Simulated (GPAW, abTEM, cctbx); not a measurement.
# CaBr2: the scripts behind a bonding study

Short scripts, each with its output. The structure was built from the rutile structure type, with a starting volume within about 10 % of a database entry's, and then relaxed; it need not be the stable form.

## 1. Relax the structure

```text
cell
1.0
     0.000000000    0.000000000    4.362472055
     6.609806143    0.000000000    0.000000000
     0.000000000    6.609806143    0.000000000
Ca Br
2 4
Direct
0.000000000 0.000000000 0.000000000
0.500000000 0.500000000 0.500000000
0.000000000 0.304000000 0.304000000
0.000000000 0.696000000 0.696000000
0.500000000 0.196000000 0.804000000
0.500000000 0.804000000 0.196000000
```

```python
from ase.constraints import FixSymmetry
from ase.filters import FrechetCellFilter
from ase.io import read, write
from ase.optimize import BFGS
from ase.parallel import parprint
from gpaw import GPAW, PW, FermiDirac

atoms = read("start.vasp")
atoms.set_constraint(FixSymmetry(atoms))
atoms.calc = GPAW(mode=PW(570), xc="PBE", kpts={"size": (3, 2, 2), "gamma": True},
                 occupations=FermiDirac(0.05), maxiter=120, symmetry={"tolerance": 1e-5}, txt="relax.txt")
BFGS(FrechetCellFilter(atoms), maxstep=0.15).run(fmax=0.03, steps=40)
parprint("cell  %.4f %.4f %.4f  %.2f %.2f %.2f" % tuple(atoms.cell.cellpar()))
parprint("volume %.3f A^3, largest force %.3f eV/A, largest stress %.2f GPa" % (atoms.get_volume(), abs(atoms.get_forces()).max(), 160.218 * abs(atoms.get_stress()).max()))
atoms.set_constraint()
write("relaxed.vasp", atoms, direct=True)
```

```console
$ OMP_NUM_THREADS=1 mpirun -n 4 gpaw python run.py > gpaw.log
```

```text
      Step        Energy          fmax
BFGS:    0      -22.670231        0.567943
BFGS:    1      -22.683769        0.540912
BFGS:    2      -22.804450        0.122401
BFGS:    3      -22.807205        0.101810
BFGS:    4      -22.808622        0.096709
BFGS:    5      -22.811649        0.113776
BFGS:    6      -22.814125        0.103253
BFGS:    7      -22.815158        0.071565
BFGS:    8      -22.815314        0.054043
BFGS:    9      -22.815408        0.045063
BFGS:   10      -22.815602        0.032789
BFGS:   11      -22.816052        0.040084
BFGS:   12      -22.816929        0.039489
BFGS:   13      -22.817702        0.023036
cell  4.4104 6.8550 6.8550  90.00 90.00 90.00
volume 207.252 A^3, largest force 0.001 eV/A, largest stress 0.11 GPa
```

Time: 73 s on 4 cores of Arm Neoverse V1 (shared host), peak memory 0.99 GiB.

## 2. Build the all-electron density and subtract free atoms

```text
cell
1.0
     0.000000000    0.000000000    4.410413570
     6.855032030    0.000000000    0.000000000
     0.000000000    6.855032030    0.000000000
Br Ca
4 2
Direct
0.000000000 0.303084770 0.303084770
0.000000000 0.696915230 0.696915230
0.500000000 0.196915230 0.803084770
0.500000000 0.803084770 0.196915230
0.000000000 0.000000000 0.000000000
0.500000000 0.500000000 0.500000000
```

```python
import numpy as np
from ase.io import read
from ase.units import Bohr
from gpaw import GPAW, PW, FermiDirac
from gpaw.calculator import GPAW as OldGPAW
from gpaw.mpi import serial_comm, world
from scipy.special import erfc
from scipy.spatial import cKDTree

atoms = read("cell.vasp")
atoms.calc = GPAW(mode=PW(450), xc="PBE", kpts={"size": (4, 3, 3), "gamma": True},
                 occupations=FermiDirac(0.05), maxiter=120, symmetry={"tolerance": 1e-5}, txt="scf.txt")
atoms.get_potential_energy()
rho = atoms.calc.get_all_electron_density(gridrefinement=2)
moments = atoms.get_magnetic_moments() if atoms.calc.get_number_of_spins() == 2 else np.zeros(len(atoms))
total = atoms.get_magnetic_moment() if moments.any() else 0.0
if world.rank == 0:
    free = OldGPAW(mode=PW(450), xc="PBE", txt=None, communicator=serial_comm)
    neutral = atoms.copy()
    neutral.set_initial_magnetic_moments(None)
    free.initialize(neutral)
    free.set_positions(neutral)
    drho = rho - free.get_all_electron_density(gridrefinement=2)
    # GPAW starts from confined atoms: exchange their smooth part for that of the datasets' free atoms
    h = np.stack(np.meshgrid(*[np.fft.fftfreq(n, 1 / n) for n in drho.shape], indexing="ij"), -1)
    gabs = np.linalg.norm(h @ atoms.cell.reciprocal(), axis=-1)
    tails = np.fft.fftn(free.get_pseudo_density(gridrefinement=2))
    g, form, v0 = np.linspace(0, gabs.max(), 1500), {}, 0
    for e in set(atoms.symbols):
        idx = atoms.symbols.search(e)
        d = free.setups[idx[0]].data
        r, w = d.rgd.r_g * Bohr, d.rgd.r_g**2 * d.rgd.dr_g
        j0 = np.sinc(2 * g[:, None] * r)
        smooth = sum(f * p**2 for f, p in zip(d.f_j, d.phit_jg)) + np.sqrt(4 * np.pi) * d.nct_g
        full = sum(f * p**2 for f, p in zip(d.f_j, d.phi_jg)) + np.sqrt(4 * np.pi) * d.nc_g
        phase = sum(np.exp(-2j * np.pi * h @ s) for s in atoms.get_scaled_positions()[idx])
        tails -= np.interp(gabs, g, j0 @ (smooth * w)) * phase * drho.size / atoms.get_volume()
        form[e] = j0 @ (full * w)
        v0 += 2 * np.pi / 3 * 14.3996 * (full * w * r**2).sum() * len(idx)  # V A^3
    tails *= 0.5 * erfc((gabs - 1.8) / 0.25)  # the tails differ at long wavelengths alone
    drho += np.fft.ifftn(tails).real  # crystal minus superposed spherical free atoms
    np.save("drho.npy", drho)
    dv = atoms.get_volume() / drho.size
    print("grid", drho.shape, " electrons %.3f" % (rho.sum() * dv), " moved by bonding %.3f e" % (abs(drho).sum() * dv / 2))
    pts = np.indices(drho.shape).reshape(3, -1).T / drho.shape @ atoms.cell
    shifts = (np.indices((3, 3, 3)).reshape(3, -1).T - 1) @ atoms.cell
    images = (atoms.positions[None] + shifts[:, None]).reshape(-1, 3)
    dist, idx = cKDTree(images).query(pts, k=4)
    out = drho.ravel()[dist[:, 0] > 0.5]
    print("deformation density beyond 0.5 A of the nuclei: max %.3f, min %.3f e/A^3" % (out.max(), out.min()))
    tie = dist < dist[:, :1] + 1e-4
    q = -np.bincount((idx % len(atoms))[tie], (drho.ravel()[:, None] / tie.sum(1, keepdims=True) * tie)[tie], len(atoms)) * dv
    print("atom        x       y       z   Voronoi charge  moment")
    for a, s, c, m in zip(atoms, atoms.get_scaled_positions(), q, moments):
        print("%-2s%-3d %7.4f %7.4f %7.4f %10.3f %10.2f" % (a.symbol, a.index + 1, *s, c, m))
    np.savez("free.npz", g=g, **form)
    print("mean inner potential of superposed free atoms %.3f V" % (v0 / atoms.get_volume()))
    print("total magnetic moment %.3f muB" % total)
```

```console
$ OMP_NUM_THREADS=1 mpirun -n 4 gpaw python run.py > gpaw.log
```

```text
grid (48, 70, 70)  electrons 180.000  moved by bonding 1.190 e
deformation density beyond 0.5 A of the nuclei: max 0.078, min -0.034 e/A^3
atom        x       y       z   Voronoi charge  moment
Br1    0.0000  0.3031  0.3031     -0.113       0.00
Br2    0.0000  0.6969  0.6969     -0.113       0.00
Br3    0.5000  0.1969  0.8031     -0.113       0.00
Br4    0.5000  0.8031  0.1969     -0.113       0.00
Ca5    0.0000  0.0000  0.0000      0.226       0.00
Ca6    0.5000  0.5000  0.5000      0.226       0.00
mean inner potential of superposed free atoms 10.847 V
total magnetic moment 0.000 muB
```

Time: 12 s.

## 3. Fourier-transform the difference

```python
from cctbx import adptbx, crystal, miller, xray
from cctbx.eltbx import tiny_pse
import numpy as np

cs = crystal.symmetry(unit_cell=(6.855, 6.855, 4.4104, 90, 90, 90), space_group_symbol='Hall: -P 4n 2n')  # P4_2/mnm
atoms = [  # label, site, U (iso, or U11 U22 U33 U12 U13 U23 in A^2), occupancy
    ("Br1", (0.30308, 0.30308, 0), 0.0000, 1),
    ("Ca1", (0, 0, 0), 0.0000, 1),
]
xs = xray.structure(crystal_symmetry=cs)
for label, site, u, occ in atoms:
    u = adptbx.u_cif_as_u_star(cs.unit_cell(), u) if isinstance(u, tuple) else u
    xs.add_scatterer(xray.scatterer(label, site=site, u=u, occupancy=occ))
xs.scattering_type_registry(table="wk1995")
drho = np.load("drho.npy")
T = np.array([[0, 1, 0], [0, 0, 1], [1, 0, 0]])  # conventional axes in terms of the primitive ones
dF = np.fft.ifftn(drho) * 207.25179  # electrons a conventional cell, indexed by primitive hkl
ms = miller.build_set(cs, anomalous_flag=False, d_min=0.9).sort("resolution")
iam = ms.structure_factors_from_scatterers(xs, algorithm="direct").f_calc()
p1 = xs.expand_to_p1()
z = np.array([tiny_pse.table(sc.scattering_type).atomic_number() for sc in p1.scatterers()])
x = np.array(p1.sites_frac())
free = np.load("free.npz")
print("static structure factors of the conventional cell: F in electrons, V (Mott-Bethe) in volts")
print("   h  k  l      d  |F| table  |F| free   |F| DFT   change   |V| free  |V| DFT  change %")
for h, d, table in list(zip(ms.indices(), ms.d_spacings().data(), iam.data()))[:16]:
    df = dF[tuple(np.rint(np.linalg.solve(T, h)).astype(int))]
    phase = np.exp(2j * np.pi * x @ h)
    f = sum(np.interp(1 / d, free["g"], free[sc.scattering_type]) * p for sc, p in zip(p1.scatterers(), phase))
    fz = (z * phase).sum()
    c = 14.3996 * d * d / (np.pi * cs.unit_cell().volume())
    v0, v1 = abs(fz - f) * c, abs(fz - f - df) * c
    print("%4d%3d%3d %7.4f %9.3f %9.3f %9.3f %8.3f %9.3f %8.3f %8s" % (h + (d, abs(table), abs(f), abs(f + df), abs(f + df) - abs(f), v0, v1, "%.1f" % (100 * (v1 / v0 - 1)) if v0 > 0.02 else "-")))
```

```console
$ python run.py
```

```text
static structure factors of the conventional cell: F in electrons, V (Mott-Bethe) in volts
   h  k  l      d  |F| table  |F| free   |F| DFT   change   |V| free  |V| DFT  change %
   1  1  0  4.8472    48.295    48.406    48.519    0.113     3.428    3.370     -1.7
   1  0  1  3.7090     8.001     7.947     8.073    0.126     0.644    0.682      6.0
   2  0  0  3.4275    63.508    63.494    63.705    0.211     1.689    1.634     -3.2
   1  1  1  3.2621   106.906   106.949   107.470    0.521     4.247    4.125     -2.9
   2  1  0  3.0656    68.886    68.922    69.243    0.321     2.685    2.618     -2.5
   2  1  1  2.5173    57.287    57.309    57.499    0.190     2.621    2.594     -1.0
   2  2  0  2.4236    96.070    96.118    96.305    0.186     3.936    3.912     -0.6
   0  0  2  2.2052   133.516   133.577   133.531   -0.046     4.993    4.998      0.1
   3  1  0  2.1677     2.185     2.199     2.182   -0.017     0.376    0.374     -0.5
   2  2  1  2.1240    40.164    40.183    40.268    0.085     1.337    1.328     -0.6
   3  0  1  2.0289   112.970   113.000   112.936   -0.065     4.083    4.089      0.1
   1  1  2  2.0072    36.985    36.993    37.007    0.014     1.605    1.604     -0.1
   3  1  1  1.9455    51.809    51.816    51.725   -0.091     1.641    1.648      0.5
   3  2  0  1.9012    33.621    33.622    33.388   -0.234     1.050    1.069      1.8
   2  0  2  1.8545    53.414    53.398    53.287   -0.111     1.262    1.271      0.7
   2  1  2  1.7902    57.465    57.450    57.143   -0.307     1.729    1.750      1.3
```

Time: 0.84 s on 1 core of Arm Neoverse V1 (shared host), peak memory 0.08 GiB.

## 4. Propagate a plane wave with and without the bonding term

```python
import abtem
import numpy as np
from ase.build import make_supercell
from ase.io import read

abtem.config.set({"dask.lazy": False, "fft": "fftw", "diagnostics.progress_bar": False})
M = [[-1, 0, 0], [0, -1, 1], [0, 1, 1]]  # rows: x, y and beam direction in the primitive cell's axes
unit = make_supercell(read("cell.vasp"), M)
unit.set_cell(list(unit.cell.lengths()) + [90, 90, 90], scale_atoms=True)
unit.positions[:, 2] += 0.8079  # keeps atomic planes off the slice boundaries
unit.wrap()
slab = unit * (2, 2, 42)
print(slab.get_chemical_formula(), "| box %.2f x %.2f x %.2f A" % tuple(slab.cell.lengths()))

# change of the potential by bonding, from the DFT deformation density (Poisson's equation term by term)
drho = np.load("drho.npy")
prim = read("cell.vasp")
h = np.stack(np.meshgrid(*[np.fft.fftfreq(n, 1 / n) for n in drho.shape], indexing="ij"), -1).reshape(-1, 3).astype(int)
g2 = ((h @ prim.cell.reciprocal()) ** 2).sum(1)
keep = (g2 > 0) & (g2 < 2.5**2)
shape = (127, 277, 54)
vg = np.zeros(shape, complex)
hm = h[keep] @ np.array(M).T
move = np.exp(-2j * np.pi * hm[:, 2] * (0.8079 / unit.cell[2, 2] - 0.5 / shape[2]))  # the same shift, sampled at mid-points
vg[tuple(hm.T % np.array(shape)[:, None])] = -14.3996 / np.pi * (np.fft.fftn(drho).ravel() / drho.size)[keep] / g2[keep] * move
dV = np.fft.ifftn(vg).real * vg.size
dV = dV.reshape(127, 277, 6, 9).mean(3) * unit.cell[2, 2] / 6  # V A, projected in each slice
dV = np.tile(dV.transpose(2, 0, 1), (42, 2, 2))


def build(atoms):
    p = abtem.Potential(atoms, gpts=(254, 554), slice_thickness=[slab.cell[2, 2] / 252] * 252,
                        parametrization="lobato", projection="infinite", exit_planes=18).build()
    p.array[:] += BONDING * dV
    return p


sigmas = {'Br': 0.087, 'Ca': 0.095}  # r.m.s. displacement along each axis, A
u = np.array([sigmas[s] for s in slab.symbols])[:, None]
rng = np.random.default_rng(369)


def potentials():
    for _ in range(3):  # frozen phonons, one configuration at a time
        atoms = slab.copy()
        atoms.positions += u * rng.standard_normal((len(atoms), 3))
        atoms.wrap()
        yield build(atoms)


for label, BONDING in (("IAM", 0.0), ("DFT", 1.0)):
    print("=====", label)
    rng = np.random.default_rng(369)  # the same displacements for both
    potential = build(slab)
    print("grid", potential.gpts, "slices", potential.num_slices)
    thickness = potential.exit_thicknesses
    wave = abtem.PlaneWave(energy=200000)
    dp = np.mean([wave.multislice(p).diffraction_patterns(max_angle="valid").array for p in potentials()], axis=0)
    hkl = [(0, 0, 0), (1, -1, 0), (0, 0, 1), (1, -1, 1), (2, -2, 0), (0, 0, 2), (2, -2, 1)]
    nx, ny = dp.shape[-2:]
    print("intensity of each beam, fraction of the incident wave")
    print("  t (A)" + "".join("%9s" % " ".join(map(str, h)) for h in hkl) + "  diffuse    total")
    grid = np.zeros((nx, ny), bool)
    grid[nx // 2 % 2::2, ny // 2 % 2::2] = True
    for t, a in list(zip(thickness, dp))[1:]:
        idx = [np.rint(np.array(M) @ np.linalg.solve([[0, 1, 0], [0, 0, 1], [1, 0, 0]], h)).astype(int) for h in hkl]
        print("%7.1f" % t + "".join("%9.5f" % a[nx // 2 + i[0] * 2, ny // 2 + i[1] * 2] for i in idx) + "%9.4f%9.4f" % (a[~grid].sum(), a.sum()))
```

```console
$ python run.py
```

```text
Br1344Ca672 | box 8.82 x 19.39 x 407.17 A
===== IAM
grid (254, 554) slices 252
intensity of each beam, fraction of the incident wave
  t (A)    0 0 0   1 -1 0    0 0 1   1 -1 1   2 -2 0    0 0 2   2 -2 1  diffuse    total
   29.1  0.87688  0.00323  0.00161  0.00542  0.00455  0.00741  0.00096   0.0104   0.9996
   58.2  0.71919  0.00263  0.01816  0.00876  0.00703  0.01373  0.00493   0.0325   0.9986
   87.3  0.65270  0.00019  0.04934  0.00543  0.00488  0.01655  0.00845   0.0543   0.9977
  116.3  0.55434  0.00683  0.07261  0.00852  0.01046  0.03021  0.00714   0.0681   0.9971
  145.4  0.38530  0.01359  0.09245  0.01536  0.01906  0.03786  0.00877   0.0845   0.9965
  174.5  0.24482  0.02003  0.13560  0.01456  0.01866  0.02784  0.01387   0.1064   0.9955
  203.6  0.16518  0.04065  0.17749  0.00955  0.01688  0.01752  0.01258   0.1258   0.9946
  232.7  0.09844  0.06728  0.18628  0.00794  0.02124  0.01266  0.00787   0.1392   0.9940
  261.8  0.04195  0.07987  0.18113  0.00795  0.02262  0.00906  0.00650   0.1560   0.9933
  290.8  0.01974  0.08667  0.18526  0.00755  0.01848  0.00801  0.00598   0.1734   0.9924
  319.9  0.02014  0.09998  0.17958  0.00787  0.01515  0.00835  0.00320   0.1889   0.9918
  349.0  0.02495  0.10893  0.15180  0.01117  0.01492  0.01107  0.00169   0.2009   0.9912
  378.1  0.03767  0.10257  0.12354  0.01932  0.01243  0.01442  0.00150   0.2150   0.9905
  407.2  0.05500  0.09141  0.10181  0.03054  0.00921  0.01444  0.00119   0.2273   0.9899
===== DFT
grid (254, 554) slices 252
intensity of each beam, fraction of the incident wave
  t (A)    0 0 0   1 -1 0    0 0 1   1 -1 1   2 -2 0    0 0 2   2 -2 1  diffuse    total
   29.1  0.87839  0.00316  0.00156  0.00515  0.00452  0.00745  0.00095   0.0104   0.9996
   58.2  0.72114  0.00278  0.01780  0.00850  0.00711  0.01397  0.00484   0.0324   0.9986
   87.3  0.65455  0.00012  0.04914  0.00518  0.00499  0.01685  0.00844   0.0542   0.9977
  116.3  0.55981  0.00553  0.07352  0.00758  0.01039  0.03048  0.00724   0.0680   0.9971
  145.4  0.39340  0.01134  0.09389  0.01434  0.01927  0.03863  0.00863   0.0842   0.9965
  174.5  0.25065  0.01614  0.13764  0.01437  0.01925  0.02889  0.01372   0.1058   0.9955
  203.6  0.16887  0.03309  0.18281  0.00971  0.01724  0.01819  0.01282   0.1252   0.9947
  232.7  0.10202  0.05655  0.19573  0.00799  0.02138  0.01312  0.00805   0.1387   0.9941
  261.8  0.04388  0.06803  0.19231  0.00823  0.02312  0.00948  0.00638   0.1553   0.9934
  290.8  0.01930  0.07338  0.19779  0.00787  0.01915  0.00847  0.00591   0.1726   0.9925
  319.9  0.01963  0.08493  0.19489  0.00773  0.01539  0.00889  0.00321   0.1884   0.9918
  349.0  0.02595  0.09492  0.16842  0.01022  0.01491  0.01173  0.00149   0.2005   0.9912
  378.1  0.04093  0.09184  0.13837  0.01705  0.01258  0.01550  0.00126   0.2144   0.9906
  407.2  0.06241  0.08357  0.11419  0.02681  0.00926  0.01599  0.00106   0.2268   0.9900
```

Time: 1e+02 s.

[Outputs are excerpts: Python notices, other lines and further rows are left out; steps that failed or that the build refused (PBEsol, TPSS) are not shown.]

[Logs are printed without paths, hosts, clocks, repeated set-up lines and the standing remarks that a program may print on its own settings, such as how far it seeks lower states.]
